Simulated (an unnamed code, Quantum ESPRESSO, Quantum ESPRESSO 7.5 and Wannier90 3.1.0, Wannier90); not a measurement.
# Ballistic channels from Wannier functions: straight Sc chain, spacing 2.80 Å

Aim: a Wannier model and the conductance steps that follow from it, for this wire: straight Sc chain, spacing 2.80 Å.

Program: Quantum ESPRESSO 7.5 and Wannier90 3.1.0. Level of theory: plane-wave DFT, LDA, GBRV ultrasoft pseudopotentials (cross-check by the unnamed code with PAW datasets). Results are calculated unless marked as measured.

## 1. The structure

The cell holds 1 atom: 1 Sc. Cell: a = 8.000 Å, b = 8.000 Å, c = 2.800 Å, α = 90.0°, β = 90.0°, γ = 90.0°. Vacuum lies along a and b. The structure's axis is c.

## 2. Self-consistent run

scf.in reads:

```
&control
  prefix = 'scf'
  outdir = './out'
  pseudo_dir = './pseudo'
  calculation = 'scf'
  tprnfor = .true.
/
&system
  ibrav = 0
  nat = 1
  ntyp = 1
  ecutwfc = 34
  ecutrho = 170
  occupations = 'smearing'
  smearing = 'mv'
  degauss = 0.005
/
&electrons
  conv_thr = 1e-07
  mixing_beta = 0.4
  electron_maxstep = 120
  mixing_mode = 'local-TF'
/
ATOMIC_SPECIES
  Sc  44.9559  sc_lda_v1.uspp.F.UPF
CELL_PARAMETERS angstrom
  8.00000000000000 0.00000000000000 0.00000000000000
  0.00000000000000 8.00000000000000 0.00000000000000
  0.00000000000000 0.00000000000000 2.80000000000000
ATOMIC_POSITIONS crystal
  Sc  0.000000000000 0.000000000000 0.000000000000
K_POINTS automatic
  1 1 24 0 0 0
```

Launch:

```sh
> OMP_NUM_THREADS=1 mpirun -n 2 pw.x -nk 2 -in scf.in > scf.out
```

The program printed:

```text
Program PWSCF v.7.5 starts
[citation notice left out]

     Parallel version (MPI & OpenMP), running on       2 processor cores
     Number of MPI processes:                 2
     Threads/MPI process:                     1

     MPI processes distributed on     1 nodes
[...]
Current dimensions of program PWSCF are:
     Max number of different atomic species (ntypx) = 10
     Max number of k-points (npk) =  40000
     Max angular momentum in pseudopotentials (lmaxx) =  4
     Message from routine setup:
     using ibrav=0 with symmetry is DISCOURAGED, use correct ibrav instead

     K-points division:     npool     =       2
     Subspace diagonalization in iterative solution of the eigenvalue problem:
     a serial algorithm will be used

     G-vector sticks info
     --------------------
     sticks:   dense  smooth     PW     G-vecs:    dense   smooth      PW
     Sum        3093    2469    749                45201    32407    5447

     Using Slab Decomposition

     bravais-lattice index     =            0
     lattice parameter (alat)  =      15.1178  a.u.
     unit-cell volume          =    1209.3015 (a.u.)^3
     number of atoms/cell      =            1
     number of atomic types    =            1
     number of electrons       =        11.00
     number of Kohn-Sham states=           10
     kinetic-energy cutoff     =      34.0000  Ry
     charge density cutoff     =     170.0000  Ry
     scf convergence threshold =      1.0E-07
     mixing beta               =       0.4000
     number of iterations used =            8  local-TF  mixing
     Exchange-correlation= SLA  PZ   NOGX NOGC
                           (   1   1   0   0   0   0   0)

     celldm(1)=  15.117809  celldm(2)=   0.000000  celldm(3)=   0.000000
     celldm(4)=   0.000000  celldm(5)=   0.000000  celldm(6)=   0.000000

     crystal axes: (cart. coord. in units of alat)
               a(1) = (   1.000000   0.000000   0.000000 )
               a(2) = (   0.000000   1.000000   0.000000 )
               a(3) = (   0.000000   0.000000   0.350000 )

     reciprocal axes: (cart. coord. in units 2 pi/alat)
               b(1) = (  1.000000  0.000000  0.000000 )
               b(2) = (  0.000000  1.000000  0.000000 )
               b(3) = (  0.000000  0.000000  2.857143 )

     PseudoPot. # 1 for Sc read from file:
     ./pseudo/sc_lda_v1.uspp.F.UPF
     Pseudo is Ultrasoft + core correction, Zval = 11.0
     Generated by new atomic code, or converted to UPF format
     Using radial grid of  849 points,  6 beta functions with:
                l(1) =   0
                l(2) =   0
                l(3) =   1
                l(4) =   1
                l(5) =   2
                l(6) =   2
     Q(r) pseudized with  6 coefficients,  rinner =    1.200   1.200   1.200
                                                       1.200   1.200

     atomic species   valence    mass     pseudopotential
     Sc               11.00    44.95590     Sc( 1.00)

     16 Sym. Ops., with inversion, found

   Cartesian axes

     site n.     atom                  positions (alat units)
         1        Sc     tau(   1) = (   0.0000000   0.0000000   0.0000000  )

     number of k points=    13  Marzari-Vanderbilt smearing, width (Ry)=  0.0050
                       cart. coord. in units 2pi/alat
        k(    1) = (   0.0000000   0.0000000   0.0000000), wk =   0.0833333
        k(    2) = (   0.0000000   0.0000000   0.1190476), wk =   0.1666667
        k(    3) = (   0.0000000   0.0000000   0.2380952), wk =   0.1666667
        k(    4) = (   0.0000000   0.0000000   0.3571429), wk =   0.1666667
        k(    5) = (   0.0000000   0.0000000   0.4761905), wk =   0.1666667
        k(    6) = (   0.0000000   0.0000000   0.5952381), wk =   0.1666667
        k(    7) = (   0.0000000   0.0000000   0.7142857), wk =   0.1666667
        k(    8) = (   0.0000000   0.0000000   0.8333333), wk =   0.1666667
        k(    9) = (   0.0000000   0.0000000   0.9523810), wk =   0.1666667
        k(   10) = (   0.0000000   0.0000000   1.0714286), wk =   0.1666667
[...]
k(   13) = (   0.0000000   0.0000000  -1.4285714), wk =   0.0833333

     Dense  grid:    45201 G-vectors     FFT dimensions: (  64,  64,  24)

     Smooth grid:    32407 G-vectors     FFT dimensions: (  60,  60,  20)

     Estimated max dynamical RAM per process >      97.38 MB

     Estimated total dynamical RAM >     183.73 MB

     Initial potential from superposition of free atoms

     starting charge      10.9980, renormalised to      11.0000

     negative rho (up, down):  1.671E-04 0.000E+00
     Starting wfcs are   13 randomized atomic wfcs

     total cpu time spent up to now is        0.5 secs

     per-process dynamical memory:    30.3 Mb

     Self-consistent Calculation

     iteration #  1     ecut=    34.00 Ry     beta= 0.40
     Davidson diagonalization with overlap
     ethr =  1.00E-02,  avg # of iterations =  1.8

     negative rho (up, down):  5.904E-06 0.000E+00

     total cpu time spent up to now is        1.1 secs

     total energy              =     -94.08298527 Ry
     estimated scf accuracy    <       0.21132797 Ry

     iteration #  2     ecut=    34.00 Ry     beta= 0.40
[...]
total energy              =     -94.05643887 Ry
     estimated scf accuracy    <       0.08588787 Ry

     iteration #  3     ecut=    34.00 Ry     beta= 0.40
[...]
total energy              =     -94.06233205 Ry
     estimated scf accuracy    <       0.00965181 Ry

     iteration #  4     ecut=    34.00 Ry     beta= 0.40
[...]
total energy              =     -94.06396498 Ry
     estimated scf accuracy    <       0.00358613 Ry

     iteration #  5     ecut=    34.00 Ry     beta= 0.40
[...]
total energy              =     -94.06479551 Ry
     estimated scf accuracy    <       0.00314781 Ry

     iteration #  6     ecut=    34.00 Ry     beta= 0.40
[...]
negative rho (up, down):  1.230E-06 0.000E+00

[...]
total energy              =     -94.06444741 Ry
     estimated scf accuracy    <       0.00136619 Ry

     iteration #  7     ecut=    34.00 Ry     beta= 0.40
[...]
negative rho (up, down):  6.889E-07 0.000E+00

[...]
total energy              =     -94.06466373 Ry
     estimated scf accuracy    <       0.00002294 Ry

     iteration #  8     ecut=    34.00 Ry     beta= 0.40
[...]
negative rho (up, down):  3.799E-06 0.000E+00

[...]
total energy              =     -94.06468786 Ry
     estimated scf accuracy    <       0.00000607 Ry

     iteration #  9     ecut=    34.00 Ry     beta= 0.40
[...]
negative rho (up, down):  4.999E-06 0.000E+00

[...]
total energy              =     -94.06468848 Ry
     estimated scf accuracy    <       0.00001027 Ry

     iteration # 10     ecut=    34.00 Ry     beta= 0.40
[...]
negative rho (up, down):  6.330E-06 0.000E+00

[...]
total energy              =     -94.06468942 Ry
     estimated scf accuracy    <       0.00000118 Ry

     iteration # 11     ecut=    34.00 Ry     beta= 0.40
[...]
negative rho (up, down):  6.203E-06 0.000E+00

[...]
total energy              =     -94.06468888 Ry
     estimated scf accuracy    <       0.00000163 Ry

     iteration # 12     ecut=    34.00 Ry     beta= 0.40
[...]
negative rho (up, down):  6.082E-06 0.000E+00

[...]
total energy              =     -94.06468931 Ry
     estimated scf accuracy    <       0.00000020 Ry

     iteration # 13     ecut=    34.00 Ry     beta= 0.40
[...]
negative rho (up, down):  5.931E-06 0.000E+00

[...]
total energy              =     -94.06468926 Ry
     estimated scf accuracy    <       0.00000021 Ry

     iteration # 14     ecut=    34.00 Ry     beta= 0.40
[...]
negative rho (up, down):  6.103E-06 0.000E+00

[...]
End of self-consistent calculation

          k = 0.0000 0.0000 0.0000 (  4029 PWs)   bands (ev):

   -50.9418 -30.0709 -30.0709 -29.0115  -3.8028  -1.4603  -0.9367  -0.8551
    -0.3620  -0.3620

          k = 0.0000 0.0000 0.1190 (  4017 PWs)   bands (ev):

   -50.9399 -30.0693 -30.0693 -29.0263  -3.7530  -1.4219  -0.9203  -0.8401
    -0.3682  -0.3682

          k = 0.0000 0.0000 0.2381 (  4001 PWs)   bands (ev):

   -50.9343 -30.0644 -30.0644 -29.0695  -3.6061  -1.3070  -0.8718  -0.7958
    -0.3928  -0.3927

          k = 0.0000 0.0000 0.3571 (  4018 PWs)   bands (ev):

   -50.9253 -30.0567 -30.0567 -29.1379  -3.3688  -1.1173  -0.7937  -0.7244
    -0.4496  -0.4496

          k = 0.0000 0.0000 0.4762 (  4042 PWs)   bands (ev):

   -50.9135 -30.0466 -30.0466 -29.2261  -3.0515  -0.8562  -0.6902  -0.6296
    -0.5515  -0.5515

          k = 0.0000 0.0000 0.5952 (  4034 PWs)   bands (ev):

   -50.8998 -30.0349 -30.0349 -29.3275  -2.6669  -0.6984  -0.6984  -0.5672
    -0.5320  -0.5164

[...]
the Fermi energy is    -1.2502 ev

!    total energy              =     -94.06468925 Ry
     estimated scf accuracy    <       0.00000004 Ry
     smearing contrib. (-TS)   =      -0.00020770 Ry
     internal energy E=F+TS    =     -94.06448155 Ry

     The total energy is F=E-TS. E is the sum of the following terms:
     one-electron contribution =    -122.42430923 Ry
     hartree contribution      =      58.58092020 Ry
     xc contribution           =     -12.99496975 Ry
     ewald contribution        =     -17.22612277 Ry

     convergence has been achieved in  14 iterations

     negative rho (up, down):  6.103E-06 0.000E+00

     Forces acting on atoms (cartesian axes, Ry/au):

     atom    1 type  1   force =     0.00000000    0.00000000    0.00000000

     Total force =     0.000000     Total SCF correction =     0.000000

[...]
=------------------------------------------------------------------------------=
   JOB DONE.
=------------------------------------------------------------------------------=
```

It took 8.8 s on 2 MPI ranks of Arm Neoverse V1, shared host; peak memory 0.26 GiB.

Numbers from this step:

* free energy: -1279.8153 eV
* Fermi energy: -1.250 eV

The program's own clock; routines nest. Time by routine:

| routine | wall time (s) | calls |
| --- | --- | --- |
| PWSCF | 8.25 | 1 |
| electrons | 7.66 | 1 |
| c_bands | 3.26 | 14 |
| cegterg | 2.97 | 98 |
| fftw | 2.6 | 5536 |
| h_psi | 2.59 | 325 |
| vloc_psi | 2.4 | 325 |
| sum_band | 1.75 | 14 |
| mix_rho | 1.56 | 14 |
| newd | 1.05 | 15 |
| ffts | 0.75 | 1176 |
| init_run | 0.39 | 1 |
| wfcinit | 0.15 | 1 |
| init_us_2 | 0.14 | 210 |

The run needed 14 iterations to bring the estimated error under 1e-07 Ry.

## 3. Full uniform mesh without symmetry

Wannier90 needs the states on a whole uniform mesh, listed point by point, without symmetry.

nscf.in reads:

```
&control
  prefix = 'nscf'
  outdir = './out'
  pseudo_dir = './pseudo'
  calculation = 'nscf'
/
&system
  ibrav = 0
  nat = 1
  ntyp = 1
  ecutwfc = 34
  ecutrho = 170
  occupations = 'smearing'
  smearing = 'mv'
  degauss = 0.005
  nosym = .true.
  noinv = .true.
  nbnd = 20
/
&electrons
  conv_thr = 1e-09
  mixing_beta = 0.4
  electron_maxstep = 120
  mixing_mode = 'local-TF'
  diago_full_acc = .true.
/
ATOMIC_SPECIES
  Sc  44.9559  sc_lda_v1.uspp.F.UPF
CELL_PARAMETERS angstrom
  8.00000000000000 0.00000000000000 0.00000000000000
  0.00000000000000 8.00000000000000 0.00000000000000
  0.00000000000000 0.00000000000000 2.80000000000000
ATOMIC_POSITIONS crystal
  Sc  0.000000000000 0.000000000000 0.000000000000
K_POINTS crystal
12
  0.0000000000 0.0000000000 0.0000000000 0.0833333333
  0.0000000000 0.0000000000 0.0833333333 0.0833333333
  0.0000000000 0.0000000000 0.1666666667 0.0833333333
  0.0000000000 0.0000000000 0.2500000000 0.0833333333
  0.0000000000 0.0000000000 0.3333333333 0.0833333333
  0.0000000000 0.0000000000 0.4166666667 0.0833333333
  0.0000000000 0.0000000000 0.5000000000 0.0833333333
  0.0000000000 0.0000000000 0.5833333333 0.0833333333
  0.0000000000 0.0000000000 0.6666666667 0.0833333333
  0.0000000000 0.0000000000 0.7500000000 0.0833333333
  0.0000000000 0.0000000000 0.8333333333 0.0833333333
  0.0000000000 0.0000000000 0.9166666667 0.0833333333
```

Launch:

```sh
> cp -r out/scf.save out/nscf.save
> cp out/scf.xml out/nscf.xml
> OMP_NUM_THREADS=1 mpirun -n 2 pw.x -nk 1 -in nscf.in > nscf.out
```

The program printed:

```text
[banner, memory and clock lines left out]
Program PWSCF v.7.5 starts
[citation notice left out]

[...]
bravais-lattice index     =            0
     lattice parameter (alat)  =      15.1178  a.u.
     unit-cell volume          =    1209.3015 (a.u.)^3
     number of atoms/cell      =            1
     number of atomic types    =            1
     number of electrons       =        11.00
     number of Kohn-Sham states=           20
     kinetic-energy cutoff     =      34.0000  Ry
     charge density cutoff     =     170.0000  Ry
     Exchange-correlation= SLA  PZ   NOGX NOGC
                           (   1   1   0   0   0   0   0)

[...]
PseudoPot. # 1 for Sc read from file:
     ./pseudo/sc_lda_v1.uspp.F.UPF
     Pseudo is Ultrasoft + core correction, Zval = 11.0
     Generated by new atomic code, or converted to UPF format
     Using radial grid of  849 points,  6 beta functions with:
                l(1) =   0
                l(2) =   0
                l(3) =   1
                l(4) =   1
                l(5) =   2
                l(6) =   2
     Q(r) pseudized with  6 coefficients,  rinner =    1.200   1.200   1.200
                                                       1.200   1.200

     atomic species   valence    mass     pseudopotential
     Sc               11.00    44.95590     Sc( 1.00)

     No symmetry found

[...]
number of k points=    12  Marzari-Vanderbilt smearing, width (Ry)=  0.0050
[...]
Dense  grid:    45201 G-vectors     FFT dimensions: (  64,  64,  24)

     Smooth grid:    32407 G-vectors     FFT dimensions: (  60,  60,  20)

     The potential is recalculated from file :
     ./out/nscf.save/charge-density

     negative rho (up, down):  6.103E-06 0.000E+00
     Starting wfcs are   13 randomized atomic wfcs +    7 random wfcs

     Band Structure Calculation
     Davidson diagonalization with overlap

     ethr =  9.09E-12,  avg # of iterations = 48.1

     End of band structure calculation

          k = 0.0000 0.0000 0.0000 (  4029 PWs)   bands (ev):

   -50.9381 -30.0674 -30.0674 -29.0076  -3.8009  -1.4577  -0.9345  -0.8526
    -0.3610  -0.3610   1.4214   1.7281   1.7281   2.2103   3.6975   3.6975
     4.1328   4.4490   7.3334   7.3334

          k = 0.0000 0.0000 0.2381 (  4001 PWs)   bands (ev):

   -50.9305 -30.0609 -30.0609 -29.0656  -3.6043  -1.3043  -0.8695  -0.7933
    -0.3915  -0.3915   1.5394   1.6815   1.6815   2.3178   3.8695   3.8695
     4.2313   4.5753   7.5258   7.5258

[...]
the Fermi energy is    -1.2455 ev
     (compare with:    -1.2502 eV, computed in scf)

[...]
```

Run time: 6.7 s. Hardware: 2 MPI ranks; peak memory 0.11 GiB; 13 s of CPU time.

This step gave:

```
Fermi energy : -1.246 eV
```

The program's own clock; routines nest. Time by routine:

| routine | wall time (s) | calls |
| --- | --- | --- |
| PWSCF | 6.19 | 1 |
| electrons | 5.93 | 1 |
| c_bands | 5.93 | 1 |
| cegterg | 5.71 | 36 |
| h_psi | 4.26 | 625 |
| vloc_psi | 4.02 | 625 |
| fftw | 3.68 | 11882 |
| cdiaghg | 0.25 | 589 |
| init_run | 0.16 | 1 |
| h_psi:calbec | 0.12 | 625 |
| calbec | 0.12 | 625 |
| add_vuspsi | 0.11 | 625 |
| s_psi | 0.1 | 625 |
| hinit0 | 0.07 | 1 |

[end of part 1 of 5]

[Logs are printed without paths, hosts, clocks, repeated set-up lines and the standing remarks that a program may print on its own settings, such as how far it seeks lower states.]

[Hosts, paths, dates, database ids (printed as entryN), source tags and the programs' standing remarks are cut or masked in the printed files.]

[Maps of the electrostatic potential energy from the unnamed code leave out the sawtooth potential of an applied field or a dipole correction, so their vacuum need not be flat; planar profiles and work functions include it.]
